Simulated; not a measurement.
# Li on Ni(111): change of the work function

Wanted: Δφ(θ) for Li/Ni(111), starting from the top site.

Calculated with an electronic-structure code; plane-wave DFT, LDA, built-in PAW, in the first sound run; inputs show where later runs differ.

## 1. Set-up

The cell holds 4 atoms: 4 Ni. Cell: a = 2.489 Å, b = 2.489 Å, c = 24.097 Å, α = 90.0°, β = 90.0°, γ = 60.0°. Vacuum lies along c.

## 2. The clean slab

The bare slab comes first, as the zero from which every change is counted. The two lowest layers are held at bulk places and the upper ones relax. The dipole correction removes the false field that a one-sided slab makes across the periodic vacuum, so each face gets a flat vacuum level of its own.

input.yaml

```yaml
crystal:
  lattice:
    - [2.4890158698, 0.0, 0.0]
    - [1.2445079349, 2.1555509736, 0.0]
    - [0.0, 0.0, 24.0968188426]
  atoms:
    - { symbol: Ni, position: [0.0, 0.0, 0.3734932839], spin: 0.7 }
    - { symbol: Ni, position: [0.3333333333, 0.3333333333, 0.4578310946], spin: 0.7 }
    - { symbol: Ni, position: [0.6666666667, 0.6666666667, 0.5421689054], spin: 0.7 }
    - { symbol: Ni, position: [0.0, 0.0, 0.6265067161], spin: 0.7 }
magnetization:
  spin_polarized: true
kpoints:
  mp_grid: { grid: [14, 14, 1] }
hamiltonian:
  xc: lda
scf:
  occupations: { method: fermi_dirac, width: 0.1 }
  convergence: { dr2_threshold: 1.0e-08 }
efield:
  axis: 3
  dipole_correction: true
  ramp_position: 0.97
  ramp_width: 0.06
relax:
  f_tol: 0.02
  max_steps: 60
  constraints: [{ sites: [0, 1] }]
output:
  write_potential: true
  write_density: true
  volumetric_format: npy
```

Run with:

```console
$ dft run input.yaml --threads 4 --pin off --max-ram 12288MiB --backend cpu --events-out ev --progress --plain --runs-dir out
```

Numbers of over 12 decimals in the logs are rounded to 6 here.

The program printed:

```text
Engine: dft, aarch64-unknown-linux-gnu
Pseudopotentials: kind: paw
Pseudopotential: Ni, paw, valence charge 18, recommended cutoff 420 eV (normal), Ni.paw
Functional definition: SPW92
  exchange = slater_x
  correlation = pw_c
Crystal: 4 atoms, lattice volume = 129.284 Å³
Basis set: ecut = 420 eV, 2439 PW (Γ)
Bands: 45, of which v1, the nominal top of the filled ones, is band 36 counted from 1 (35 counted from 0)
Symmetry: 6 space group operations
k-points: 24 of 196 (time reversal used)
Non-local potential: Ni, projectors of the file, l = 0: 3, l = 1: 2, l = 2: 3, l = 3: 1
PAW form: soft (Blöchl's): semilocal exchange-correlation on the pseudo side does not see the compensation charge
PAW frozen core: Ni, regenerated for the run's functional, and the local potential with it (the file was generated under x = pbe(κ = 0.804, μ = 0.219515), c = pbe(β = 0.066725))
PAW one-centre angular grid: Ni, 590 points (default); XC on 64 Gauss nodes
Initial density: superposition of atomic densities (neutral atoms: chi_scale 0, normalization atom)
Starting moments: Σ|m| = 2.8 μB on 4 of 4 sites
Initial wavefunctions: pseudopotential atomic-orbital guess
Functional: x = slater, c = lda
SCF iter   1: F=—  HF=-23088.220529 eV  |F-HF|=—  |Δ(HF+E_count)|=         —  Δρ=3.43e-2 (↑1.15e-2 ↓3.43e-2)  dr2=3.24e0  dr2_m=2.27e-1  M=2.949 μB ∫|m|=3.082 μB  β_m=1.00  ethr=3.10e-3  p=0.000 e·Å  D=3.58e-13 V/Å  ΔV_dip=-0.00 eV  dr2_dipole=2.86e-7  V_vac-E_F(+/−)=7.54/7.54 eV  ⟨swp⟩=11.6  Hψ=11262  notcnv=0  defer=19
Mixer restart at iter 1: flushing history
efield: sawtooth ramp at fractional position 0.9700 (set: `efield.ramp_position`, or a place that a band, a saddle search or an elastic batch's reference lends), width 0.0600; the density the first Hamiltonian is built on has a dipole p = 0.000 e·Å; the dipole correction subtracts the counter field D = 3.58e-13 V/Å, which shifts the + side's vacuum level by -0.00 eV against the − side's; the planar-averaged density in the ramp window peaks in size at 7.6e-6 e/Å³
preconditioner: auto → LDOS  [metal: Δε(μ)=0.027 eV  Ē_g=7.205 eV  σ=0.100 eV  W_gap=0.07  n_scr=18 (ndim 8)  ℏωp=20.7 eV  f_vac=0.604  D(μ)=7.97/eV (n_scr^D=102)]
spin=Collinear: LDOS preconditioning applied to the charge; magnetization (m = ρ↑ − ρ↓) channel mixes plain (no charge-response kernel on spin).
SCF iter   2: F=—  HF=-23088.358780 eV  |F-HF|=—  |Δ(HF+E_count)|=   1.38e-1  Δρ=1.22e-2 (↑1.22e-2 ↓1.02e-2)  dr2=4.94e-1  dr2_m=3.00e-3  M=2.877 μB ∫|m|=3.120 μB  β_m=0.30  ethr=3.10e-3  p=0.000 e·Å  D=1.04e-5 V/Å  ΔV_dip=-0.00 eV  dr2_dipole=5.61e-8  V_vac-E_F(+/−)=6.73/6.73 eV  ⟨swp⟩=2.5  Hψ=3857  notcnv=0  defer=42
density mixer auto → msr1: a metal under ldos (density of states about μ 3.89 of a free-electron gas's, 18 screened modes)
SCF iter   3: F=—  HF=-23089.672995 eV  |F-HF|=—  |Δ(HF+E_count)|=    1.31e0  Δρ=5.55e-3 (↑5.55e-3 ↓4.80e-3)  dr2=1.21e-1  dr2_m=2.84e-3  M=2.862 μB ∫|m|=3.113 μB  β_m=0.48  ethr=6.86e-4  p=0.000 e·Å  D=2.63e-6 V/Å  ΔV_dip=-0.00 eV  dr2_dipole=1.21e-8  V_vac-E_F(+/−)=6.34/6.34 eV  ⟨swp⟩=2.8  Hψ=3724  notcnv=0  defer=45
SCF iter   4: F=—  HF=-23091.272337 eV  |F-HF|=—  |Δ(HF+E_count)|=         —  Δρ=7.82e-3 (↑3.58e-3 ↓7.82e-3)  dr2=1.07e-1  dr2_m=7.64e-3  M=2.718 μB ∫|m|=3.006 μB  β_m=0.48  ethr=1.68e-4  p=-0.000 e·Å  D=-1.32e-6 V/Å  ΔV_dip=0.00 eV  dr2_dipole=1.06e-9  V_vac-E_F(+/−)=5.80/5.80 eV  ⟨swp⟩=3.8  Hψ=4852  notcnv=0  defer=45
SCF iter   5: F=—  HF=-23091.591052 eV  |F-HF|=—  |Δ(HF+E_count)|=   3.19e-1  Δρ=5.88e-3 (↑1.70e-3 ↓5.88e-3)  dr2=4.41e-2  dr2_m=7.43e-3  M=2.634 μB ∫|m|=2.920 μB  β_m=0.74  ethr=1.48e-4  p=0.000 e·Å  D=1.59e-7 V/Å  ΔV_dip=-0.00 eV  dr2_dipole=1.16e-10  V_vac-E_F(+/−)=5.66/5.66 eV  ⟨swp⟩=2.3  Hψ=3578  notcnv=0  defer=48
SCF iter   6: F=—  HF=-23091.719148 eV  |F-HF|=—  |Δ(HF+E_count)|=   1.28e-1  Δρ=2.37e-3 (↑1.26e-3 ↓2.37e-3)  dr2=8.76e-3  dr2_m=1.02e-3  M=2.535 μB ∫|m|=2.818 μB  β_m=0.78  ethr=6.13e-5  p=0.000 e·Å  D=1.46e-6 V/Å  ΔV_dip=-0.00 eV  dr2_dipole=3.12e-9  V_vac-E_F(+/−)=5.52/5.52 eV  ⟨swp⟩=2.1  Hψ=3644  notcnv=0  defer=54
SCF iter   7: F=—  HF=-23091.717833 eV  |F-HF|=—  |Δ(HF+E_count)|=   1.31e-3  Δρ=1.80e-3 (↑1.02e-3 ↓1.80e-3)  dr2=5.25e-3  dr2_m=4.75e-4  M=2.528 μB ∫|m|=2.811 μB  β_m=0.70  ethr=1.22e-5  p=-0.000 e·Å  D=-2.51e-6 V/Å  ΔV_dip=0.00 eV  dr2_dipole=7.07e-9  V_vac-E_F(+/−)=5.45/5.45 eV  ⟨swp⟩=3.2  Hψ=5398  notcnv=0  defer=55
SCF iter   8: F=—  HF=-23091.718185 eV  |F-HF|=—  |Δ(HF+E_count)|=   3.52e-4  Δρ=3.54e-4 (↑1.35e-4 ↓3.54e-4)  dr2=2.45e-4  dr2_m=2.26e-5  M=2.531 μB ∫|m|=2.815 μB  β_m=0.66  ethr=7.29e-6  p=0.000 e·Å  D=2.60e-6 V/Å  ΔV_dip=-0.00 eV  dr2_dipole=4.60e-9  V_vac-E_F(+/−)=5.48/5.48 eV  ⟨swp⟩=2.0  Hψ=3203  notcnv=0  defer=55
SCF iter   9: F=—  HF=-23091.718209 eV  |F-HF|=—  |Δ(HF+E_count)|=   2.41e-5  Δρ=1.80e-4 (↑6.03e-5 ↓1.80e-4)  dr2=2.77e-5  dr2_m=1.58e-5  M=2.532 μB ∫|m|=2.818 μB  β_m=0.64  ethr=3.40e-7  p=-0.000 e·Å  D=-2.33e-6 V/Å  ΔV_dip=0.00 eV  dr2_dipole=4.20e-9  V_vac-E_F(+/−)=5.47/5.47 eV  ⟨swp⟩=2.3  Hψ=3647  notcnv=0  defer=55
SCF iter  10: F=—  HF=-23091.718204 eV  |F-HF|=—  |Δ(HF+E_count)|=   5.15e-6  Δρ=6.49e-5 (↑3.49e-5 ↓6.49e-5)  dr2=2.13e-6  dr2_m=2.59e-6  M=2.532 μB ∫|m|=2.819 μB  β_m=0.82  ethr=3.85e-8  p=0.000 e·Å  D=1.66e-6 V/Å  ΔV_dip=-0.00 eV  dr2_dipole=6.20e-10  V_vac-E_F(+/−)=5.47/5.47 eV  ⟨swp⟩=2.1  Hψ=3257  notcnv=0  defer=55
SCF iter  11: F=—  HF=-23091.718209 eV  |F-HF|=—  |Δ(HF+E_count)|=   5.00e-6  Δρ=1.74e-5 (↑1.13e-5 ↓1.74e-5)  dr2=4.08e-7  dr2_m=1.87e-7  M=2.533 μB ∫|m|=2.819 μB  β_m=0.91  ethr=2.96e-9  p=-0.000 e·Å  D=-4.40e-6 V/Å  ΔV_dip=0.00 eV  dr2_dipole=7.00e-9  V_vac-E_F(+/−)=5.47/5.47 eV  ⟨swp⟩=2.3  Hψ=3975  notcnv=0  defer=55
SCF iter  12: F=—  HF=-23091.718209 eV  |F-HF|=—  |Δ(HF+E_count)|=   2.07e-7  Δρ=1.57e-5 (↑1.42e-5 ↓1.57e-5)  dr2=7.52e-7  dr2_m=1.06e-8  M=2.533 μB ∫|m|=2.819 μB  β_m=0.61  ethr=5.67e-10  p=0.000 e·Å  D=1.21e-5 V/Å  ΔV_dip=-0.00 eV  dr2_dipole=5.76e-8  V_vac-E_F(+/−)=5.47/5.47 eV  ⟨swp⟩=3.1  Hψ=4745  notcnv=0  defer=55
SCF iter  13: F=—  HF=-23091.718209 eV  |F-HF|=—  |Δ(HF+E_count)|=   2.20e-7  Δρ=3.51e-6 (↑3.86e-7 ↓3.51e-6)  dr2=1.74e-8  dr2_m=3.89e-9  M=2.533 μB ∫|m|=2.819 μB  β_m=0.76  ethr=5.67e-10  p=0.000 e·Å  D=1.28e-8 V/Å  ΔV_dip=-0.00 eV  dr2_dipole=2.73e-12  V_vac-E_F(+/−)=5.47/5.47 eV  ⟨swp⟩=2.1  Hψ=3283  notcnv=0  defer=55
[...]
SCF iter   4: F=—  HF=-23091.797427 eV  |F-HF|=—  |Δ(HF+E_count)|=   2.26e-5  Δρ=1.94e-4 (↑1.94e-4 ↓1.64e-4)  dr2=3.73e-5  dr2_m=2.52e-5  M=2.506 μB ∫|m|=2.780 μB  β_m=0.48  ethr=2.91e-7  p=0.001 e·Å  D=1.21e-3 V/Å  ΔV_dip=-0.03 eV  dr2_dipole=6.46e-7  V_vac-E_F(+/−)=5.44/5.47 eV  ⟨swp⟩=1.8  Hψ=2603  notcnv=0  defer=61
SCF iter   5: F=—  HF=-23091.797462 eV  |F-HF|=—  |Δ(HF+E_count)|=   3.45e-5  Δρ=6.37e-5 (↑6.05e-5 ↓6.37e-5)  dr2=1.65e-5  dr2_m=2.91e-6  M=2.507 μB ∫|m|=2.781 μB  β_m=0.52  ethr=5.18e-8  p=0.001 e·Å  D=1.47e-3 V/Å  ΔV_dip=-0.04 eV  dr2_dipole=1.02e-6  V_vac-E_F(+/−)=5.43/5.47 eV  ⟨swp⟩=2.1  Hψ=3219  notcnv=0  defer=61
SCF iter   6: F=—  HF=-23091.797468 eV  |F-HF|=—  |Δ(HF+E_count)|=   6.67e-6  Δρ=4.61e-5 (↑4.61e-5 ↓4.21e-5)  dr2=1.07e-6  dr2_m=2.15e-6  M=2.507 μB ∫|m|=2.782 μB  β_m=0.76  ethr=2.29e-8  p=0.001 e·Å  D=1.61e-3 V/Å  ΔV_dip=-0.04 eV  dr2_dipole=1.13e-8  V_vac-E_F(+/−)=5.43/5.47 eV  ⟨swp⟩=2.5  Hψ=3219  notcnv=0  defer=61
SCF iter   7: F=—  HF=-23091.797473 eV  |F-HF|=—  |Δ(HF+E_count)|=   4.64e-6  Δρ=2.08e-5 (↑1.19e-5 ↓2.08e-5)  dr2=6.00e-6  dr2_m=1.58e-7  M=2.508 μB ∫|m|=2.783 μB  β_m=0.76  ethr=1.49e-9  p=0.001 e·Å  D=1.64e-3 V/Å  ΔV_dip=-0.04 eV  dr2_dipole=2.30e-6  V_vac-E_F(+/−)=5.43/5.46 eV  ⟨swp⟩=3.5  Hψ=4934  notcnv=0  defer=61
SCF iter   8: F=—  HF=-23091.797473 eV  |F-HF|=—  |Δ(HF+E_count)|=   1.53e-7  Δρ=1.40e-5 (↑1.40e-5 ↓1.18e-5)  dr2=5.97e-7  dr2_m=3.60e-8  M=2.508 μB ∫|m|=2.783 μB  β_m=0.67  ethr=1.49e-9  p=0.001 e·Å  D=1.67e-3 V/Å  ΔV_dip=-0.04 eV  dr2_dipole=6.47e-8  V_vac-E_F(+/−)=5.43/5.47 eV  ⟨swp⟩=2.0  Hψ=3222  notcnv=0  defer=61
SCF iter   9: F=—  HF=-23091.797473 eV  |F-HF|=—  |Δ(HF+E_count)|=   9.65e-8  Δρ=6.63e-6 (↑5.09e-6 ↓6.63e-6)  dr2=9.84e-8  dr2_m=1.81e-8  M=2.508 μB ∫|m|=2.783 μB  β_m=0.66  ethr=8.30e-10  p=0.001 e·Å  D=1.67e-3 V/Å  ΔV_dip=-0.04 eV  dr2_dipole=8.37e-10  V_vac-E_F(+/−)=5.43/5.47 eV  ⟨swp⟩=2.1  Hψ=3205  notcnv=0  defer=61
SCF iter  10: F=—  HF=-23091.797473 eV  |F-HF|=—  |Δ(HF+E_count)|=   5.65e-8  Δρ=5.19e-6 (↑5.19e-6 ↓3.10e-6)  dr2=7.19e-8  dr2_m=5.83e-9  M=2.508 μB ∫|m|=2.783 μB  β_m=0.56  ethr=1.37e-10  p=0.001 e·Å  D=1.67e-3 V/Å  ΔV_dip=-0.04 eV  dr2_dipole=6.55e-9  V_vac-E_F(+/−)=5.42/5.47 eV  ⟨swp⟩=2.3  Hψ=3940  notcnv=0  defer=61
SCF iter  11: F=—  HF=-23091.797473 eV  |F-HF|=—  |Δ(HF+E_count)|=   2.13e-9  Δρ=1.79e-6 (↑1.19e-6 ↓1.79e-6)  dr2=1.70e-8  dr2_m=1.06e-9  M=2.508 μB ∫|m|=2.783 μB  β_m=0.50  ethr=9.99e-11  p=0.001 e·Å  D=1.68e-3 V/Å  ΔV_dip=-0.04 eV  dr2_dipole=3.27e-9  V_vac-E_F(+/−)=5.42/5.47 eV  ⟨swp⟩=2.1  Hψ=3203  notcnv=0  defer=61
SCF iter  12: F=—  HF=-23091.797473 eV  |F-HF|=—  |Δ(HF+E_count)|=  5.35e-10  Δρ=1.07e-6 (↑1.07e-6 ↓7.61e-7)  dr2=4.61e-9  dr2_m=3.93e-10  M=2.508 μB ∫|m|=2.783 μB  β_m=0.45  ethr=2.36e-11  p=0.001 e·Å  D=1.68e-3 V/Å  ΔV_dip=-0.04 eV  dr2_dipole=1.53e-9  V_vac-E_F(+/−)=5.42/5.47 eV  ⟨swp⟩=2.1  Hψ=3131  notcnv=0  defer=61
SCF iter  13: F=—  HF=-23091.797473 eV  |F-HF|=—  |Δ(HF+E_count)|=  8.73e-11  Δρ=6.12e-7 (↑6.12e-7 ↓4.72e-7)  dr2=1.30e-9  dr2_m=1.90e-10  M=2.508 μB ∫|m|=2.783 μB  β_m=0.49  ethr=6.41e-12  p=0.001 e·Å  D=1.68e-3 V/Å  ΔV_dip=-0.04 eV  dr2_dipole=3.64e-10  V_vac-E_F(+/−)=5.42/5.47 eV  ⟨swp⟩=2.0  Hψ=3031  notcnv=0  defer=61
SCF iter  14: F=—  HF=-23091.797473 eV  |F-HF|=—  |Δ(HF+E_count)|=   1.04e-9  Δρ=2.98e-6 (↑4.20e-7 ↓2.98e-6)  dr2=4.77e-8  dr2_m=2.02e-9  M=2.508 μB ∫|m|=2.783 μB  β_m=0.49  ethr=1.80e-12  p=0.001 e·Å  D=1.67e-3 V/Å  ΔV_dip=-0.04 eV  dr2_dipole=1.29e-8  V_vac-E_F(+/−)=5.42/5.47 eV  ⟨swp⟩=2.1  Hψ=3178  notcnv=0  defer=61
SCF iter  15: F=-23091.797473 eV  HF=-23091.797473 eV  |F-HF|=1.40e-9  |Δ(HF+E_count)|=  4.07e-10  Δρ=5.99e-7 (↑1.70e-7 ↓5.99e-7)  dr2=1.34e-9  dr2_m=8.82e-11  M=2.508 μB ∫|m|=2.783 μB  ethr=1.80e-12  p=0.001 e·Å  D=1.67e-3 V/Å  ΔV_dip=-0.04 eV  dr2_dipole=2.55e-10  V_vac-E_F(+/−)=5.42/5.47 eV  ⟨swp⟩=6.5  Hψ=12765  notcnv=0
SCF 4 converged in 15 iterations: F = -23091.797473 eV  dr2 = 1.34e-9
relax step   4: F+E_penalty+E_count = -23091.79747262 eV  Δ(F+E_penalty+E_count) = -6.346e-4 eV  max|allowed force component| = 7.252e-4 eV/Å  Δτ_max = 0.0185 Å  (15 SCF iters, accepted)
NSCF: frozen V_eff on 24 k-points
the band table was solved once a step of the walk had ended and its energy, with any forces and stress, was formed, with the checks that follow a solve (11139 applications of the Hamiltonian). They found nothing against the state; the energy, forces and stress were not computed again (output.eigenvalues in the input reference)
WARN: The output density's exchange-correlation potential varies sharply where the density is thin. Do not read a vacuum level from v_tot or v_xc, or from such a field of the output density. On a cell that repeats whose density bears no net charge and no dipole along the vacuum's axis use v_es (v_loc + v_h of the components); under efield.dipole_correction with no amplitude use v_es + v_field, which holds any externa [...]
SCF converged after 15 iterations
Magnetization: 2.5084 μB (37.2542 up, 34.7458 down)
Absolute magnetization: 2.7856 μB (∫|ρ↑−ρ↓|, with the PAW one-centre terms)
Spin contamination: 0.0247 ħ² per cell (⟨S²⟩ above its minimum at these occupations)
Per-site moments (μB) at R_I (Å): [(0.649860, 1.026719), (0.660804, 0.992297), (0.661907, 0.986997), (0.656483, 0.986997)]
Free energy (F): -23091.797473 eV
Harris-Foulkes:  -23091.797473 eV  (|F-HF|=1.40e-9)
Internal energy: -23091.560053 eV  (E = F + TS)
E sigma→0 (E₀):  -23091.678763 eV
Entropy (-TS):   -0.237420 eV (-59.355 meV/atom)
Fermi energy:    2.400895 eV
Dipole field:    D = 0.001647 V/Å  (p = 0.001176 e·Å, saw-weighted, corrected)
Work function:   Φ+ = 5.4252 eV   Φ− = 5.4648 eV
Levels:          The Fermi level and band energies are counted from a zero that moves with the ramp; work functions are not
--- Per-component energies (eV) ---
  E_band       = -2247.649983
  E_kinetic    = 1130.880725
  E_local      = -177393.430075  (includes V_loc(G=0)·N_el)
  E_nonlocal   = 2558.124820
  E_hartree    = 86998.901668
  E_xc         = -335.966139
  E_vxc        = -434.877769  (∫ρ·V_xc dr)
  E_paw        = -6254.635441  (= ΣΔE_a)
  E_vpaw       = -2106.159634  (= ΣTr[D̂ρ^β])
  E_aug_tail   = 0.001802  (compensation charges beyond the density's cutoff)
  E_efield     = 0.000001  (sawtooth field / dipole correction)
  E_vefield    = 0.009645  (∫n·V_field dr)
  E_ewald      = 70202.826105
  E_core_change = 1.736482  (= ΣΔE_core)
  E_smearing   = -0.237420  (= −TS)
  E_closure    = 0.000000  (closes the sum)
  Σ components = -23091.797473   (vs F -23091.797473, Δ=0.00e0)
--- Forces (eV/Å), atoms counted from 1 ---
  atom   1  Ni    -0.00000000    -0.00000000     0.66675956
  atom   2  Ni    -0.00000000    -0.00000000    -0.66569985
  atom   3  Ni     0.00000000    -0.00000000    -0.00072524
  atom   4  Ni    -0.00000000     0.00000000    -0.00018922
  max |Σ_I F_I| component: 1.45e-4 eV/Å
--- Band table (eV; the first three rows and the last of 48) ---
  k-point 0 ↑: bands = [... 32 lower, 1.1027, 1.2511, 1.2511, 1.6634, 1.6634, 1.8122, 1.8795, 1.8795, ... 5 higher]
  k-point 1 ↑: bands = [... 32 lower, 1.0508, 1.2133, 1.2802, 1.3779, 1.5395, 1.6612, 1.8836, 2.3759, ... 5 higher]
  k-point 2 ↑: bands = [... 32 lower, 0.9341, 0.9977, 1.1481, 1.3116, 1.6570, 1.7496, 1.8944, 3.1188, ... 5 higher]
  k-point 23 ↓: bands = [... 32 lower, 2.2621, 2.4238, 2.4661, 2.5118, 6.7607, 7.1101, 7.7029, 8.3525, ... 5 higher]
--- Relaxed structure (4 steps of the walk, 4 accepted, 0 SCFs on fresh bases) ---
  F+E_penalty+E_count = -23091.79747262 eV   max|allowed force component| = 7.252e-4 eV/Å
  atoms:
    - { symbol: Ni, position: [0.0, 0.0, 0.373493] }
    - { symbol: Ni, position: [0.333333, 0.333333, 0.4578310946] }
    - { symbol: Ni, position: [0.666667, 0.666667, 0.537890] }
    - { symbol: Ni, position: [0, 0, 0.617283] }
```

It took 57 s on 4 threads of Arm Neoverse V1, shared host; peak memory 0.51 GiB.

Step by step:

| step | energy less that of the first step (eV) | largest force component (eV/Å) |
| --- | --- | --- |
| 1 | 0.0000 | 0.7087 |
| 2 | -0.0536 | 0.4305 |
| 3 | -0.0786 | 0.0774 |
| 4 | -0.0793 | 0.0007 |

The run keeps the 6 symmetry operations that it works with, so distortions that break them were not tested.

The atoms that moved most (Å):

| atom | dx | dy | dz | length |
| --- | --- | --- | --- | --- |
| Ni4 | 0.000 | 0.000 | -0.222 | 0.222 |
| Ni3 | 0.000 | 0.000 | -0.103 | 0.103 |

The relaxed structure:

```xyz
4
Lattice="2.4890 0.0000 0.0000 1.2445 2.1556 0.0000 0.0000 0.0000 24.0968" Properties=species:S:1:pos:R:3
Ni    0.0000    0.0000    9.0000
Ni    1.2445    0.7185   11.0323
Ni    2.4890    1.4370   12.9614
Ni    0.0000    0.0000   14.8746
```

This step gave:

| Item | Value |
| --- | --- |
| energy at zero smearing | -23091.6788 eV |
| total moment | 2.508 μB |
| site moments | 0.6499, 0.6608, 0.6619, 0.6565 μB |
| work function, upper face | 5.425 eV |
| work function, lower face | 5.465 eV |
| dipole along the normal | 0.001176 e·Å |
| step between the vacuum levels | -0.03965 eV |

Running mean over 2.032 Å of the planar mean; the ramp of the sawtooth is left out. Electron's electrostatic potential energy less the Fermi level against z:

| z (Å) | electron's electrostatic potential energy less the Fermi level (eV) |
| --- | --- |
| 3 | 5.47 |
| 4 | 5.46 |
| 5 | 5.46 |
| 6 | 5.42 |
| 7 | 4.80 |
| 8 | -2.88 |
| 9 | -9.83 |
| 10 | -10.1 |
| 11 | -10.3 |
| 12 | -11.4 |
| 13 | -10.5 |
| 14 | -11.5 |
| 15 | -9.81 |
| 16 | -1.36 |
| 17 | 4.94 |
| 18 | 5.39 |
| 19 | 5.42 |
| 20 | 5.42 |
| 21 | 5.42 |

Site moment by atom:

| atom | site moment (μB) |
| --- | --- |
| Ni1 | 0.650 |
| Ni2 | 0.661 |
| Ni3 | 0.662 |
| Ni4 | 0.656 |

The relaxation took 4 steps and lowered the energy by 0.079 eV; the largest force on the free atoms ends at 7.2e-4 eV/Å.

The work function of the upper face is 5.43 eV.

(Continued in part 2 of 6.)

[Logs are printed without paths, hosts, clocks, repeated set-up lines and the standing remarks that a program may print on its own settings, such as how far it seeks lower states.]

[Hosts, paths, dates, database ids (printed as entryN), source tags and the programs' standing remarks are cut or masked in the printed files.]

[Maps of the electrostatic potential energy from the program leave out the sawtooth potential of an applied field or a dipole correction, so their vacuum need not be flat; planar profiles and work functions include it.]
